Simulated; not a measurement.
# What other settings do to the phonons of As monolayer

Which inputs matter for the phonons of As monolayer, and which break the run?

Method: DFT PBE, scalar-relativistic, plane waves, PAW.

## 1. Starting point

The cell holds 2 atoms: 2 As. Cell: a = 3.606 Å, b = 3.606 Å, c = 26.580 Å, α = 90.0°, β = 90.0°, γ = 120.0°. Vacuum lies along c.

## 2. The dispersion

The cell comes from relaxations at this level that are not shown. Stability and thermal properties need the whole zone. Linear response on a 3×3×1 q mesh gives force constants as far as a supercell of that size would.

Contents of input.yaml:

```yaml
crystal:
  lattice:
    - [3.6058536315, 0.0, 0.0]
    - [-1.8029268158, 3.1227608472, 0.0]
    - [0.0, 0.0, 26.58]
  atoms:
    - { symbol: As, position: [0.3333333333, 0.6666666667, 0.4023796424] }
    - { symbol: As, position: [0.6666666667, 0.3333333333, 0.3500658053] }
  periodic: [true, true, false]
kpoints:
  mp_grid: { grid: [9, 9, 1] }
hamiltonian:
  xc: pbe
scf:
  occupations: { method: fixed }
output:
  eigenvalues: true
phonons:
  method: dfpt
  dielectric: true
  raman: true
  qmesh: [3, 3, 1]
  temperatures: { t_max: 1000, t_step: 50 }
  qpath:
    path:
      - [0.0, 0.0, 0.0]
      - [0.5, 0.0, 0.0]
      - [0.33333333, 0.33333333, 0.0]
      - [0.0, 0.0, 0.0]
    npoints: 10
  isolated: true
```

Started as:

```sh
dft run input.yaml --threads 8 --pin off --max-ram 14336MiB --backend cpu --events-out ev --progress --plain --runs-dir out
```

Numbers of over 12 decimals in the logs are rounded to 6 here.

The log of the run:

```text
Warning: phonons.dielectric: true without phonons.rigid_motions: the static dielectric tensor ε⁰ will be withheld (ε∞, Z* and the rows of modes are given); for a crystal or a slab, whose only rigid motions are the translations, set phonons.rigid_motions: translations
Warning: crystal.symmetry: narrowed to the stabiliser of the run's FFT grids — unitary ops 12 → 6. A phonons.method: dfpt run fills in the rows of the dynamical matrix that it does not solve by its symmetry operations, which is exact only for operations that map its FFT grids onto themselves: filled in by any other, the frequencies could depend on the order in which like atoms are typed, or, by more than the grids' own error, on where the crystal sits among the grids' points. Excluded: 6 operations. The run can therefore solve more perturbations, solve them on more k-points, or both, and cost more. [rest of the remark cut]
Engine: dft, aarch64-unknown-linux-gnu
Pseudopotentials: kind: paw
Pseudopotential: As, paw, valence charge 15, recommended cutoff 420 eV (normal), As.paw
Functional definition: PBE
  parameter kappa = 0.804
  parameter beta = 0.066725
  exchange = pbe_x(kappa = kappa, mu = beta*pi^2/3)
  correlation = pbe_c(beta = beta)
Crystal: 2 atoms, lattice volume = 299.297 Å³
Basis set: ecut = 420 eV, 5801 PW (Γ), exchange–correlation on 50×50×360 points (8 copies of the dense FFT grid, shifted against one another)
Bands: 19, of which v1, the nominal top of the filled ones, is band 15 counted from 1 (14 counted from 0)
Symmetry: 12 space group operations
k-points: 25 of 81 (irreducible under 2 space group operations, time reversal used)
Non-local potential: As, projectors of the file, l = 0: 2, l = 1: 2, l = 2: 3, l = 3: 1
PAW form: soft (Blöchl's): semilocal exchange-correlation on the pseudo side does not see the compensation charge
PAW one-centre angular grid: As, 590 points (default); XC on 64 Gauss nodes
Initial density: superposition of atomic densities (neutral atoms: chi_scale 0, normalization atom), corrected by the library's trained network
Initial wavefunctions: pseudopotential atomic-orbital guess
Functional: x = pbe(κ = 0.804, μ = 0.219515), c = pbe(β = 0.066725)
SCF iter   1: F=—  HF=-9712.267281 eV  |F-HF|=—  |Δ(HF+E_count)|=         —  Δρ=6.79e-4  dr2=1.78e-3  ethr=1.77e-3  ⟨swp⟩=6.7  Hψ=2213  notcnv=0  defer=40
preconditioner: auto → none  [insulator: Δε(μ)=1.629 eV  Ē_g=9.416 eV  n_scr=14 (ndim 8)  ℏωp=6.8 eV  f_vac=0.796  ε∞_Penn≈1.5]
SCF iter   2: F=—  HF=-9712.266827 eV  |F-HF|=—  |Δ(HF+E_count)|=   4.54e-4  Δρ=3.21e-4  dr2=3.06e-4  ethr=5.93e-6  ⟨swp⟩=4.6  Hψ=1401  notcnv=0  defer=48
SCF iter   3: F=—  HF=-9712.267079 eV  |F-HF|=—  |Δ(HF+E_count)|=   2.52e-4  Δρ=9.00e-5  dr2=3.51e-5  ethr=1.02e-6  ⟨swp⟩=3.3  Hψ=1035  notcnv=0  defer=48
SCF iter   4: F=—  HF=-9712.267079 eV  |F-HF|=—  |Δ(HF+E_count)|=   3.72e-7  Δρ=3.39e-5  dr2=1.73e-6  ethr=1.17e-7  ⟨swp⟩=2.9  Hψ=716  notcnv=0  defer=46
SCF iter   5: F=—  HF=-9712.267089 eV  |F-HF|=—  |Δ(HF+E_count)|=   1.05e-5  Δρ=5.25e-6  dr2=1.05e-7  ethr=5.78e-9  ⟨swp⟩=3.4  Hψ=1000  notcnv=0  defer=45
SCF iter   6: F=—  HF=-9712.267089 eV  |F-HF|=—  |Δ(HF+E_count)|=   2.30e-8  Δρ=1.34e-6  dr2=6.33e-9  ethr=3.50e-10  ⟨swp⟩=2.9  Hψ=968  notcnv=0  defer=45
SCF iter   7: F=—  HF=-9712.267089 eV  |F-HF|=—  |Δ(HF+E_count)|=   5.47e-9  Δρ=4.28e-7  dr2=3.54e-10  ethr=2.11e-11  ⟨swp⟩=3.0  Hψ=934  notcnv=0  defer=45
SCF iter   8: F=-9712.267089 eV  HF=-9712.267089 eV  |F-HF|=1.82e-12  |Δ(HF+E_count)|=   3.06e-9  Δρ=2.58e-8  dr2=1.89e-12  ethr=1.00e-12  ⟨swp⟩=20.7  Hψ=4245  notcnv=0
SCF 1 converged in 8 iterations: F = -9712.267089 eV  dr2 = 1.89e-12
  greatest PAW one-centre occupation: 0.999 electrons in one spin orbital (limit 2), on the As atom at site 1 (counted from 0), in its partial waves of l = 2
NSCF: frozen V_eff on 2 k-points
DFPT response loops at Γ: preconditioner auto → none (the input reference at scf.mixing.eps_inf says where Resta's filter doesn't serve); β = 0.50; Broyden in place of MSR1
── the response to a field inside a basis, on 16×16×2 k-points: an SCF that follows is theirs, and a resumed run solves both again ──
Bands: 16, of which v1, the nominal top of the filled ones, is band 15 counted from 1 (14 counted from 0)
k-points: 136
Initial density: handed on by an earlier stage of this run
Initial wavefunctions: pseudopotential atomic-orbital guess (no wavefunctions were taken with the density)
Eigensolver: Dense (136 Hₖ)
SCF iter   1: F=—  HF=-9712.266990 eV  |F-HF|=—  |Δ(HF+E_count)|=         —  Δρ=5.11e-5  dr2=5.15e-6  ethr=1.00e-1
preconditioner: auto → none  [insulator: Δε(μ)=1.667 eV  Ē_g=7.590 eV  n_scr=14 (ndim 8)  ℏωp=6.8 eV  f_vac=0.794  ε∞_Penn≈1.8]
SCF iter   2: F=—  HF=-9712.266990 eV  |F-HF|=—  |Δ(HF+E_count)|=   1.42e-7  Δρ=2.58e-5  dr2=1.11e-6  ethr=1.72e-8
SCF iter   3: F=—  HF=-9712.266990 eV  |F-HF|=—  |Δ(HF+E_count)|=   5.15e-7  Δρ=6.32e-6  dr2=8.17e-8  ethr=3.71e-9
SCF iter   4: F=—  HF=-9712.266990 eV  |F-HF|=—  |Δ(HF+E_count)|=   3.10e-8  Δρ=6.60e-7  dr2=1.48e-9  ethr=2.72e-10
SCF iter   5: F=—  HF=-9712.266990 eV  |F-HF|=—  |Δ(HF+E_count)|=  5.20e-10  Δρ=1.99e-7  dr2=1.03e-10  ethr=4.95e-12
SCF iter   6: F=-9712.266990 eV  HF=-9712.266990 eV  |F-HF|=4.73e-11  |Δ(HF+E_count)|=  1.09e-11  Δρ=4.40e-8  dr2=2.99e-12  ethr=1.00e-12
SCF 1 converged in 6 iterations: F = -9712.266990 eV  dr2 = 2.99e-12
  greatest PAW one-centre occupation: 0.999 electrons in one spin orbital (limit 2), on the As atom at site 0 (counted from 0), in its partial waves of l = 2
DFPT response loops at Γ: mixed as the last ones told, above
DFPT response loops at Γ: mixed as the last ones told, above
NSCF: frozen V_eff on 12 k-points
NSCF: frozen V_eff on 90 k-points
DFPT response loops at q = (0, 0.333333, 0) (fractional): mixed as the last ones told, above
NSCF: frozen V_eff on 90 k-points
DFPT response loops at q = (0.333333, 0.333333, 0) (fractional): mixed as the last ones told, above
SCF converged after 8 iterations
Free energy (F): -9712.267089 eV
Harris-Foulkes:  -9712.267089 eV  (|F-HF|=1.82e-12)
Internal energy: -9712.267089 eV  (E = F + TS)
E sigma→0 (E₀):  -9712.267089 eV
Fermi energy:    -5.369241 eV
--- Per-component energies (eV) ---
  E_band       = -914.304920
  E_kinetic    = 203.917771
  E_local      = -44572.885257  (includes V_loc(G=0)·N_el)
  E_nonlocal   = -1341.467801
  E_hartree    = 22243.629183
  E_xc         = -157.597686
  E_vxc        = -157.143758  (∫ρ·V_xc dr)
  E_paw        = -3669.153374  (= ΣΔE_a)
  E_vpaw       = 466.015726  (= ΣTr[D̂ρ^β])
  E_aug_tail   = 0.000013  (compensation charges beyond the density's cutoff)
  E_ewald      = 17581.290061
  E_smearing   = -0.000000  (= −TS)
  E_closure    = -0.000000  (closes the sum)
  Σ components = -9712.267089   (vs F -9712.267089, Δ=0.00e0)
--- Band table (eV; the first three rows and the last of 25) ---
  k-point 0: bands = [... 11 lower, -12.5327, -5.9025, -5.3692, -5.3692, -3.4105, -1.8638, -1.8638, -0.5146]
  k-point 1: bands = [... 11 lower, -12.5168, -6.7013, -5.8289, -5.7117, -2.7643, -1.8180, -1.5200, -0.2848]
  k-point 2: bands = [... 11 lower, -12.6272, -8.2868, -6.3581, -5.7475, -3.4821, -1.0157 (-1.0157°), -1.0143, 0.1684]
  k-point 24: bands = [... 11 lower, -13.6194, -8.6491, -8.5189, -6.1329, -2.3638, -2.1904, -0.5312, 1.6132]
  ° read free of the cell's end (the report's vacuum.weakly_bound_levels)
--- Phonons (Γ-DFPT): 4 representative perturbations + reference, on 25 of 81 k-points (Σ response iterations 16) ---
  ASR residual: 9.561e-6 → 0.000e0 eV/Å²; symmetrization residual: 2.966e-6 eV/Å²
  The last average, over the group as it would stand without the narrowing to the FFT grids, took up to 3.553e-15 eV/Å² of the zone centre's force constants
  ASR residual per site (eV/Å²): 9.56e-6 6.19e-6
  Γ frequencies (cm⁻¹): 0.00 0.00 0.00 235.76 235.76 302.86
  ε∞ (high-frequency dielectric tensor):
        3.198000    -0.000000    -0.000000
       -0.000000     3.198000     0.000000
       -0.000000     0.000000     1.150528
  α∞ (the layer's polarisability for a field applied outside it; Å, Gaussian; ε∞ is over the cell's 26.580 Å):
        4.649141    -0.000000    -0.000000
       -0.000000     4.649141     0.000000
       -0.000000     0.000000     0.318392
  ε⁰ (static dielectric tensor): not given — the deck does not say what the cell's rigid motions are, and on a molecule in a box or a wire the rigid rotations would enter the sum over the modes at Γ. For a crystal or a slab, whose only rigid motions are the translations, set phonons.rigid_motions: translations.
  Born effective charges Z* (e; rows j = field, columns β = displacement):
    site 0:
        -0.00000   -0.00000    0.00000
        -0.00000    0.00000   -0.00000
        -0.00000    0.00000    0.00000
    site 1:
         0.00000    0.00000   -0.00000
         0.00000    0.00000    0.00000
         0.00000    0.00000    0.00000
  Z* charge neutrality: 4.207e-3 e pre-enforcement
  solved inside a basis spanned on kpoints, on 16×16×2 k-points transformed towards the longest dipole: ε∞ is read to err by 1.2e-2, Z* by 1.8e-2 e (field_mesh: kpoints solves on kpoints)
  Raman tensors (in the event stream and the table raman_tensors.tsv): an entry may err by 8.5e-2 Å², one of the second-order susceptibility by 9.5e-21 pm/V (basis, points and sum rule); their sum over the sites missed zero by 7.105e-15 Å² ahead of its enforcement
  optical modes at Γ without the LO–TO term, one row a degenerate level:
      ω (cm⁻¹)  modes    IR ((D/Å)²/amu)  static Raman (Å⁴/amu)  depolarisation
        235.76      2             0.0000              1011.4646           0.750
        302.86      1             0.0000              1070.7698           0.119
--- Phonons (arbitrary-q DFPT): 3 irreducible q on the 3×3×1 mesh ---
  q = [0.0000, 0.0000, 0.0000] (star 1, of the zone-centre solve; hermiticity 3.51e-7, symmetrization 1.19e-7, taken by the last average 2.81e-16): -0.00 0.00 0.00 235.76 235.76 302.86
  q = [0.0000, 0.3333, 0.0000] (star 6, 6 solved perturbations on 45 of 81 k-point pairs; hermiticity 7.94e-7, symmetrization 2.75e-10, taken by the last average 5.90e-7): 43.25 64.19 107.18 219.71 227.13 265.03
  q = [0.3333, 0.3333, 0.0000] (star 2, 4 solved perturbations in 128 linear systems a pass and spin channel, the states on 45 of 81 k-point pairs; hermiticity 5.09e-7, symmetrization 7.95e-7, taken by the last average 7.12e-7): 74.60 74.60 118.63 214.25 231.00 231.00
  sum rule: each row above includes the acoustic sum rule's correction from the zone centre's row sums; it moved no ω² by more than (0.19 cm⁻¹)²
  mesh force constants: q→R imaginary residual 0.00e0; ASR residual 9.561e-6 → 0.000e0 eV/Å²; symmetrization residual 5.329e-15 eV/Å²
  interpolated dispersion: 31 rows × 6 modes
  density of states and harmonic sums: on the 21×21×1 q-mesh, interpolated from the force constants of a 3×3×1 supercell (no non-analytic term)
  largest difference from the sums on the solved wave vectors: F 9.46e-2 eV, S 1.23e-4 and C_V 2.81e-5 eV/K
  zero-point energy: 0.057158 eV/cell   skipped modes (ω ≤ 0): 3   left out of the sums: 1.13e-3 of the cell's modes: C_V's classical limit lies that fraction below 3 k_B per atom; for a crystal, a wire or a layer, F and S can be off by more, and a phonons.interpolated_qmesh denser along its periods is the remedy for the sampling
```

It took 4.7 min on 8 threads of Arm Neoverse V2, shared host; peak memory 3.5 GiB.

The column dr2 measures how far the density is from self-consistency, as an energy; F and HF (Harris–Foulkes) agree once it is small.

This step gave:

```
gap on the k-mesh                                       : 1.637 eV
sum-rule residual before enforcement                    : 9.56e-6 eV/Å²
miss of the charge sum rule                             : 0.004207 e
estimated error of the dielectric tensor                : 0.01191
estimated error of the Born charges                     : 0.01816 e
lowest frequency on the path                            : 0 cm⁻¹
point group                                             : -3m
highest frequency on the path or at a solved wavevector : 302.9 cm⁻¹
mean frequency                                          : 153.8 cm⁻¹
area per atom                                           : 5.63 Å²
highest optical mode at the zone centre (no LO-TO term) : 302.9 cm⁻¹
lowest optical zone-centre mode                         : 235.8 cm⁻¹
largest Born charge (third of the trace)                : 0 e
lowest mode on the q mesh (acoustic modes at Γ apart)   : 43.25 cm⁻¹
zero-point energy per atom                              : 28.58 meV
heat capacity at 300 K                                  : 23.51 J/(mol atoms K)
```

Frequencies (cm⁻¹) solved at each irreducible wavevector; negative means imaginary. Frequencies by wavevector, by row:

| q in reciprocal lattice units | star | mode 1 | mode 2 | mode 3 | mode 4 | mode 5 | mode 6 |
| --- | --- | --- | --- | --- | --- | --- | --- |
| 0 0 0 | 1 | 0 | 0 | 0 | 235.8 | 235.8 | 302.9 |
| 0 0.3333 0 | 6 | 43.2 | 64.2 | 107.2 | 219.7 | 227.1 | 265 |
| 0.3333 0.3333 0 | 2 | 74.6 | 74.6 | 118.6 | 214.2 | 231 | 231 |

Symmetry leaves 3 wavevectors to solve. The lowest mode among them, the acoustic zeros apart, lies at q = (0, 0.333, 0) and is real, 43.2 cm⁻¹.

(Continued in part 2 of 2.)

[Logs are printed without paths, hosts, clocks, repeated set-up lines and the standing remarks that a program may print on its own settings, such as how far it seeks lower states.]

[Hosts, paths, dates, database ids (printed as entryN), source tags and the programs' standing remarks are cut or masked in the printed files.]
